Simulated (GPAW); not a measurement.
## 1T-TaSSe monolayer: work function by functional and basis

Wanted: work functions and dipole of 1T-TaSSe monolayer, with the cost of each level.

Main program and level: GPAW 26.7.0; GPAW, PAW setups; layer in a repeated cell with vacuum, relaxation of atoms and in-plane cell, in the first sound run; inputs show where later runs differ.

Report form: the programs' logs are mostly left out.

**1. The structure**

The cell holds 3 atoms: 1 Se, 1 Ta and 1 S. Its edges and angles: a = 3.405 Å, b = 3.405 Å, c = 19.625 Å, α = 90.0°, β = 90.0°, γ = 120.0°. Vacuum lies along c.

**2. Relaxation**

Forces are removed first; all later runs use this geometry.

Contents of run.py:

```python
import json
import numpy as np
from ase import Atoms
from ase.filters import FrechetCellFilter
from ase.optimize import BFGS
from gpaw import GPAW, PW

slab = Atoms(
    ['Se', 'Ta', 'S'],
    positions=[
        [1.70250, 0.98294, 8.00000],
        [0.00000, 0.00000, 9.92297],
        [-0.00000, 1.96588, 11.62454]],
    cell=[[3.405, 0.0, 0.0], [-1.7025, 2.94882, 0.0], [0.0, 0.0, 19.6245]],
    pbc=[True, True, True])

slab.calc = GPAW(mode=PW(600), xc='PBE', kpts={'size': (9, 9, 1), 'gamma': True},
                 occupations={'name': 'fermi-dirac', 'width': 0.05}, nbands='160%',
                 convergence={'density': 1e-05}, maxiter=200,
                 symmetry={'tolerance': 1e-3}, txt='slab.txt')
result = {}
# The in-plane cell is free; stress needs a cell that repeats along all three vectors
path = []
opt = BFGS(FrechetCellFilter(slab, mask=[1, 1, 0, 0, 0, 1]), maxstep=0.2)
opt.attach(lambda: path.append((slab.get_potential_energy(), slab.positions.tolist(), slab.get_forces().tolist())))
result['relaxed'] = bool(opt.run(fmax=0.02, steps=45))
result['path'] = path
result['cell'] = slab.cell.tolist()
print('in-plane lattice', slab.cell.cellpar().round(4)[[0, 1, 5]])
energy = slab.get_potential_energy()
fermi = slab.calc.get_fermi_level()
v = slab.calc.get_electrostatic_potential().mean((0, 1)) - fermi
n = slab.calc.get_pseudo_density().mean((0, 1))
L = slab.cell[2, 2]
z = np.arange(len(v)) * L / len(v)
low, high = slab.positions[:, 2].min(), slab.positions[:, 2].max()
below, above = np.interp([low - 5.8, high + 5.8], z, v)
slopes = [np.interp(x, z, np.gradient(v, z)) for x in (low - 5.8, high + 5.8)]
eps = np.array([[slab.calc.get_eigenvalues(k, s) for k in range(len(slab.calc.get_ibz_k_points()))]
                for s in range(slab.calc.get_number_of_spins())]) - fermi
top, bottom = eps[eps < 0].max(), eps[eps > 0].min()
dipole = slab.get_dipole_moment()[2]
print(f'energy {energy:.4f} eV, Fermi level {fermi:.4f} eV, dipole {dipole:.5f} e A')
print(f'potential 5.8 A off the faces, from the Fermi level: lower {below:.4f} eV, upper {above:.4f} eV')
print(f'slope of the potential there: lower {slopes[0]:.5f}, upper {slopes[1]:.5f} eV/A')
print(f'nearest levels on the mesh: {top:.4f} and {bottom:.4f} eV')
print('magnetic moment', round(slab.get_magnetic_moment(), 3))
result.update(energy=energy, fermi=fermi, dipole=dipole, below=below, above=above, slopes=slopes, edges=[top, bottom],
              z=z.tolist(), v=v.tolist(), n=n.tolist(), positions=slab.positions.tolist(),
              forces=slab.get_forces(apply_constraint=False).tolist(), moments=slab.get_magnetic_moments().tolist())
json.dump(result, open('result.json', 'w'))
```

Run with:

```
OMP_NUM_THREADS=1 OPENBLAS_NUM_THREADS=1 python run.py
```

The job ended after 4.2 min (1 thread of Arm Neoverse V1, shared host; peak memory 0.33 GiB).

Numbers from this step:

```
dipole along the normal                    : -0.02910 e·Å
levels nearest the Fermi level on the mesh : -0.1580, 0.02317 eV from the Fermi level
```

Table of electrostatic potential energy of an electron (without an applied field's), less the Fermi level, planar mean by z:

```tsv
z (Å)	electrostatic potential energy of an electron (without an applied field's), less the Fermi level, planar mean (eV)
0.0	4.92
0.5	4.91
1.0	4.89
1.5	4.88
2.0	4.87
2.5	4.85
3.0	4.84
3.5	4.83
4.0	4.81
4.5	4.80
5.0	4.78
5.5	4.76
6.0	4.70
6.5	4.48
7.0	3.49
7.5	-0.853
8.0	-14.4
8.5	-13.6
9.0	-5.31
9.5	-13.0
10.0	-19.7
10.5	-9.66
11.0	-9.05
11.5	-14.9
12.0	-1.34
12.5	3.74
13.0	4.82
13.5	5.02
14.0	5.05
14.5	5.05
15.0	5.04
15.5	5.03
16.0	5.01
16.5	5.00
17.0	4.99
17.5	4.97
18.0	4.96
18.5	4.95
19.0	4.93
19.5	4.92
```

Table of pseudo valence density, planar mean by z:

z (Å), pseudo valence density, planar mean (e/Å³) and a bar from the least value:
```
     0.00       0.00 
     0.53       0.00 
     1.05       0.00 
     1.58       0.00 
     2.10       0.00 
     2.63       0.00 
     3.15       0.00 
     3.68       0.00 
     4.21       0.00 
     4.73       0.00 
     5.26       0.00 
     5.78       0.00 
     6.31       0.01 
     6.83       0.04 #
     7.36       0.17 #####
     7.88       0.35 #########
     8.41       0.32 #########
     8.94       0.40 ###########
     9.46       0.61 ################
     9.99       1.12 ##############################
    10.51       0.53 ##############
    11.04       0.46 ############
    11.56       0.36 ##########
    12.09       0.23 ######
    12.62       0.05 #
    13.14       0.01 
    13.67       0.00 
    14.19       0.00 
    14.72       0.00 
    15.24       0.00 
    15.77       0.00 
    16.30       0.00 
    16.82       0.00 
    17.35       0.00 
    17.87       0.00 
    18.40       0.00 
    18.92       0.00 
    19.45       0.00
```

The relaxation lowered the energy of the cell by 0.527 eV (energies extrapolated to zero smearing; the optimiser's log prints free energies). The largest force left on a free atom is 0.0017 eV/Å.

**3. The slab's potential**

With the geometry fixed, the planar mean of the potential gives the vacuum level on each side.

This step: GPAW, PAW setups; slab in vacuum (GPAW 26.7.0).

The cell differs from the one that the last finished run ended in (c 19.625 → 19.186 Å).

Changes to run.py since step 2:

```diff
@@ -3,4 +3,2 @@
 from ase import Atoms
-from ase.filters import FrechetCellFilter
-from ase.optimize import BFGS
 from gpaw import GPAW, PW
@@ -10,21 +8,14 @@
     positions=[
-        [1.70250, 0.98294, 8.00000],
-        [0.00000, 0.00000, 9.92297],
-        [-0.00000, 1.96588, 11.62454]],
-    cell=[[3.405, 0.0, 0.0], [-1.7025, 2.94882, 0.0], [0.0, 0.0, 19.6245]],
-    pbc=[True, True, True])
+        [1.72066, 0.99342, 8.00000],
+        [0.00000, -0.00000, 9.69884],
+        [0.00000, 1.98684, 11.18643]],
+    cell=[[3.44131, 0.0, 0.0], [-1.72066, 2.98027, 0.0], [0.0, 0.0, 19.1864]],
+    pbc=[True, True, False])
 
-slab.calc = GPAW(mode=PW(600), xc='PBE', kpts={'size': (9, 9, 1), 'gamma': True},
+slab.calc = GPAW(mode=PW(400), xc='PBE', kpts={'size': (9, 9, 1), 'gamma': True},
                  occupations={'name': 'fermi-dirac', 'width': 0.05}, nbands='160%',
                  convergence={'density': 1e-05}, maxiter=200,
+                 poissonsolver={'dipolelayer': 'xy'},
                  symmetry={'tolerance': 1e-3}, txt='slab.txt')
 result = {}
-# The in-plane cell is free; stress needs a cell that repeats along all three vectors
-path = []
-opt = BFGS(FrechetCellFilter(slab, mask=[1, 1, 0, 0, 0, 1]), maxstep=0.2)
-opt.attach(lambda: path.append((slab.get_potential_energy(), slab.positions.tolist(), slab.get_forces().tolist())))
-result['relaxed'] = bool(opt.run(fmax=0.02, steps=45))
-result['path'] = path
-result['cell'] = slab.cell.tolist()
-print('in-plane lattice', slab.cell.cellpar().round(4)[[0, 1, 5]])
 energy = slab.get_potential_energy()
```

Run time: 19 s. Hardware: 1 thread; peak memory 0.18 GiB.

This step gave:

```
dipole along the normal                    : -0.02136 e·Å
levels nearest the Fermi level on the mesh : -0.1580, 0.02312 eV from the Fermi level
upper work function                        : 5.111 eV
lower work function                        : 4.733 eV
```

The electrostatic potential energy of an electron (without an applied field's), less the Fermi level, planar mean by z:

z (Å), electrostatic potential energy of an electron (without an applied field's), less the Fermi level, planar mean (eV) and a bar from the least value:
```
      0.0        4.9 ##############################
      0.5        4.7 ##############################
      1.0        4.7 ##############################
      1.5        4.7 ##############################
      2.0        4.7 ##############################
      2.5        4.7 ##############################
      3.0        4.7 ##############################
      3.5        4.7 ##############################
      4.0        4.7 ##############################
      4.5        4.7 ##############################
      5.0        4.7 ##############################
      5.5        4.7 #############################
      6.0        4.6 #############################
      6.5        4.2 #############################
      7.0        2.3 ##########################
      7.5       -5.6 #################
      8.0      -18.7 
      8.5       -7.9 ##############
      9.0       -7.1 ###############
      9.5      -18.1 #
     10.0      -16.0 ###
     10.5       -7.1 ###############
     11.0      -13.9 ######
     11.5       -8.6 #############
     12.0        1.8 ##########################
     12.5        4.4 #############################
     13.0        5.0 ##############################
     13.5        5.1 ##############################
     14.0        5.1 ##############################
     14.5        5.1 ##############################
     15.0        5.1 ##############################
     15.5        5.1 ##############################
     16.0        5.1 ##############################
     16.5        5.1 ##############################
     17.0        5.1 ##############################
     17.5        5.1 ##############################
     18.0        5.1 ##############################
     18.5        5.1 ##############################
     19.0        5.0 ##############################
```

Table of pseudo valence density, planar mean by z:

```tsv
z (Å)	pseudo valence density, planar mean (e/Å³)
4	1.4e-5
5	3.0e-4
6	0.00609
7	0.120
8	0.242
9	0.435
10	0.847
11	0.418
12	0.171
13	0.00761
14	3.2e-4
15	1.4e-5
```

The potential is flat to 2.4e-5 eV/Å where it is read, so the vacuum is wide enough.

**4. Self-consistent run: xc = "revPBE"**

The same geometry under revPBE, to see how far the functional moves the levels against the vacuum.

Changes to run.py since step 3:

```diff
@@ -14,3 +14,3 @@
 
-slab.calc = GPAW(mode=PW(400), xc='PBE', kpts={'size': (9, 9, 1), 'gamma': True},
+slab.calc = GPAW(mode=PW(400), xc='revPBE', kpts={'size': (9, 9, 1), 'gamma': True},
                  occupations={'name': 'fermi-dirac', 'width': 0.05}, nbands='160%',
```

The job ended after 19 s (1 thread; peak memory 0.18 GiB).

This step gave:

| Property | Result |
| --- | --- |
| dipole along the normal | -0.02199 e·Å |
| levels nearest the Fermi level on the mesh | -0.1609, 0.02361 eV from the Fermi level |
| upper work function | 5.016 eV |
| lower work function | 4.627 eV |

Electrostatic potential energy of an electron (without an applied field's), less the Fermi level, planar mean against z:

z (Å), electrostatic potential energy of an electron (without an applied field's), less the Fermi level, planar mean (eV) and a bar from the least value:
```
        0        4.8 ##############################
        1        4.6 ##############################
        2        4.6 ##############################
        3        4.6 ##############################
        4        4.6 ##############################
        5        4.6 ##############################
        6        4.5 #############################
        7        2.2 ##########################
        8      -18.8 
        9       -7.2 ###############
       10      -16.1 ###
       11      -13.9 ######
       12        1.7 ##########################
       13        4.9 ##############################
       14        5.0 ##############################
       15        5.0 ##############################
       16        5.0 ##############################
       17        5.0 ##############################
       18        5.0 ##############################
       19        4.9 ##############################
```

The pseudo valence density, planar mean by z:

```tsv
z (Å)	pseudo valence density, planar mean (e/Å³)
0.00	0
0.64	0
1.28	0
1.92	0
2.56	1.7e-6
3.20	0
3.84	1.2e-5
4.48	6.1e-5
5.33	7.6e-4
5.97	0.00526
6.61	0.0379
7.25	0.220
7.89	0.233
8.53	0.431
9.17	0.529
9.81	1.10
10.45	0.470
11.09	0.390
11.72	0.297
12.36	0.0585
13.00	0.00732
13.64	9.4e-4
14.50	6.6e-5
15.14	9.9e-6
15.78	1.1e-6
16.41	0
17.05	0
17.69	0
18.33	0
18.97	0
```

Force by atom:

```tsv
atom	x (eV/Å)	y (eV/Å)	z (eV/Å)	size
Se1	0.000	0.000	-0.148	0.148
Ta2	0.000	0.000	-0.015	0.015
S3	0.000	0.000	0.164	0.164
```

The upper face's work function is 5.016 eV, against 5.111 eV in the first plane-wave PBE run at this geometry.

**5. Self-consistent run: xc = "LDA"**

The same geometry under LDA, to see how far the functional moves the levels against the vacuum.

Changes to run.py since step 4:

```diff
@@ -14,3 +14,3 @@
 
-slab.calc = GPAW(mode=PW(400), xc='revPBE', kpts={'size': (9, 9, 1), 'gamma': True},
+slab.calc = GPAW(mode=PW(400), xc='LDA', kpts={'size': (9, 9, 1), 'gamma': True},
                  occupations={'name': 'fermi-dirac', 'width': 0.05}, nbands='160%',
```

It took 17 s on 1 thread; peak memory 0.18 GiB.

This step gave:

- dipole along the normal: -0.01896 e·Å
- levels nearest the Fermi level on the mesh: -0.1464, 0.02156 eV from the Fermi level
- upper work function: 5.362 eV
- lower work function: 5.027 eV

Electrostatic potential energy of an electron (without an applied field's), less the Fermi level, planar mean against z:

z (Å), electrostatic potential energy of an electron (without an applied field's), less the Fermi level, planar mean (eV) and a bar from the least value:
```
        0        5.2 ##############################
        1        5.0 ##############################
        2        5.0 ##############################
        3        5.0 ##############################
        4        5.0 ##############################
        5        5.0 ##############################
        6        4.9 #############################
        7        2.6 ##########################
        8      -18.4 
        9       -6.7 ###############
       10      -15.6 ####
       11      -13.6 ######
       12        2.0 ##########################
       13        5.2 ##############################
       14        5.4 ##############################
       15        5.4 ##############################
       16        5.4 ##############################
       17        5.4 ##############################
       18        5.4 ##############################
       19        5.3 ##############################
```

The upper face's work function is 5.362 eV, against 5.111 eV in the first plane-wave PBE run at this geometry.

**6. OptPBE vdW: xc = "optPBE-vdW"**

The same geometry under optPBE-vdW, to see how far the functional moves the levels against the vacuum (the van der Waals functionals take revPBE setups).

Changes to run.py since step 5:

```diff
@@ -14,3 +14,3 @@
 
-slab.calc = GPAW(mode=PW(400), xc='LDA', kpts={'size': (9, 9, 1), 'gamma': True},
+slab.calc = GPAW(mode=PW(400), xc='optPBE-vdW', kpts={'size': (9, 9, 1), 'gamma': True},
                  occupations={'name': 'fermi-dirac', 'width': 0.05}, nbands='160%',
```

It took 28 s on 1 thread; peak memory 0.3 GiB.

This step gave:

```
dipole along the normal                    : -0.02132 e·Å
levels nearest the Fermi level on the mesh : -0.1530, 0.02305 eV from the Fermi level
upper work function                        : 5.325 eV
lower work function                        : 4.948 eV
```

Table of electrostatic potential energy of an electron (without an applied field's), less the Fermi level, planar mean by z:

z (Å), electrostatic potential energy of an electron (without an applied field's), less the Fermi level, planar mean (eV) and a bar from the least value:
```
      0.0        5.1 ##############################
      0.5        4.9 ##############################
      1.0        4.9 ##############################
      1.5        4.9 ##############################
      2.0        4.9 ##############################
      2.5        4.9 ##############################
      3.0        4.9 ##############################
      3.5        4.9 ##############################
      4.0        4.9 ##############################
      4.5        4.9 ##############################
      5.0        4.9 ##############################
      5.5        4.9 #############################
      6.0        4.8 #############################
      6.5        4.4 #############################
      7.0        2.4 ##########################
      7.5       -5.5 ################
      8.0      -18.7 
      8.5       -7.9 #############
      9.0       -7.1 ##############
      9.5      -18.1 #
     10.0      -16.0 ###
     10.5       -7.1 ##############
     11.0      -13.8 ######
     11.5       -8.6 #############
     12.0        1.9 ##########################
     12.5        4.6 #############################
     13.0        5.2 ##############################
     13.5        5.3 ##############################
     14.0        5.3 ##############################
     14.5        5.3 ##############################
     15.0        5.3 ##############################
     15.5        5.3 ##############################
     16.0        5.3 ##############################
     16.5        5.3 ##############################
     17.0        5.3 ##############################
     17.5        5.3 ##############################
     18.0        5.3 ##############################
     18.5        5.3 ##############################
     19.0        5.2 ##############################
```

The upper face's work function is 5.325 eV, against 5.111 eV in the first plane-wave PBE run at this geometry.

**7. Self-consistent run: xc = "RPBE"**

The same geometry under RPBE, to see how far the functional moves the levels against the vacuum.

Changes to run.py since step 6:

```diff
@@ -14,3 +14,3 @@
 
-slab.calc = GPAW(mode=PW(400), xc='optPBE-vdW', kpts={'size': (9, 9, 1), 'gamma': True},
+slab.calc = GPAW(mode=PW(400), xc='RPBE', kpts={'size': (9, 9, 1), 'gamma': True},
                  occupations={'name': 'fermi-dirac', 'width': 0.05}, nbands='160%',
```

The job ended after 19 s (1 thread; peak memory 0.18 GiB).

Numbers from this step:

| Quantity | Value |
| --- | --- |
| dipole along the normal | -0.02220 e·Å |
| levels nearest the Fermi level on the mesh | -0.1614, 0.02370 eV from the Fermi level |
| upper work function | 5.018 eV |
| lower work function | 4.625 eV |

The upper face's work function is 5.018 eV, against 5.111 eV in the first plane-wave PBE run at this geometry.

**8. Self-consistent run: xc = "vdW-DF2"**

The same geometry under vdW-DF2, to see how far the functional moves the levels against the vacuum (the van der Waals functionals take revPBE setups).

Changes to run.py since step 7:

```diff
@@ -14,3 +14,3 @@
 
-slab.calc = GPAW(mode=PW(400), xc='RPBE', kpts={'size': (9, 9, 1), 'gamma': True},
+slab.calc = GPAW(mode=PW(400), xc='vdW-DF2', kpts={'size': (9, 9, 1), 'gamma': True},
                  occupations={'name': 'fermi-dirac', 'width': 0.05}, nbands='160%',
```

The job ended after 26 s (1 thread; peak memory 0.3 GiB).

Numbers from this step:

- dipole along the normal: -0.02168 e·Å
- levels nearest the Fermi level on the mesh: -0.1491, 0.02278 eV from the Fermi level
- upper work function: 5.438 eV
- lower work function: 5.055 eV

Table of electrostatic potential energy of an electron (without an applied field's), less the Fermi level, planar mean by z:

```tsv
z (Å)	electrostatic potential energy of an electron (without an applied field's), less the Fermi level, planar mean (eV)
0	5.25
1	5.05
2	5.05
3	5.05
4	5.05
5	5.05
6	4.90
7	2.39
8	-18.8
9	-7.39
10	-16.3
11	-13.9
12	1.92
13	5.28
14	5.43
15	5.44
16	5.44
17	5.44
18	5.44
19	5.35
```

The upper face's work function is 5.438 eV, against 5.111 eV in the first plane-wave PBE run at this geometry.

(Part 1 of 2 ends here.)

[Logs are printed without paths, hosts, clocks, repeated set-up lines and the standing remarks that a program may print on its own settings, such as how far it seeks lower states.]

[Hosts, paths, dates, database ids (printed as entryN), source tags and the programs' standing remarks are cut or masked in the printed files.]
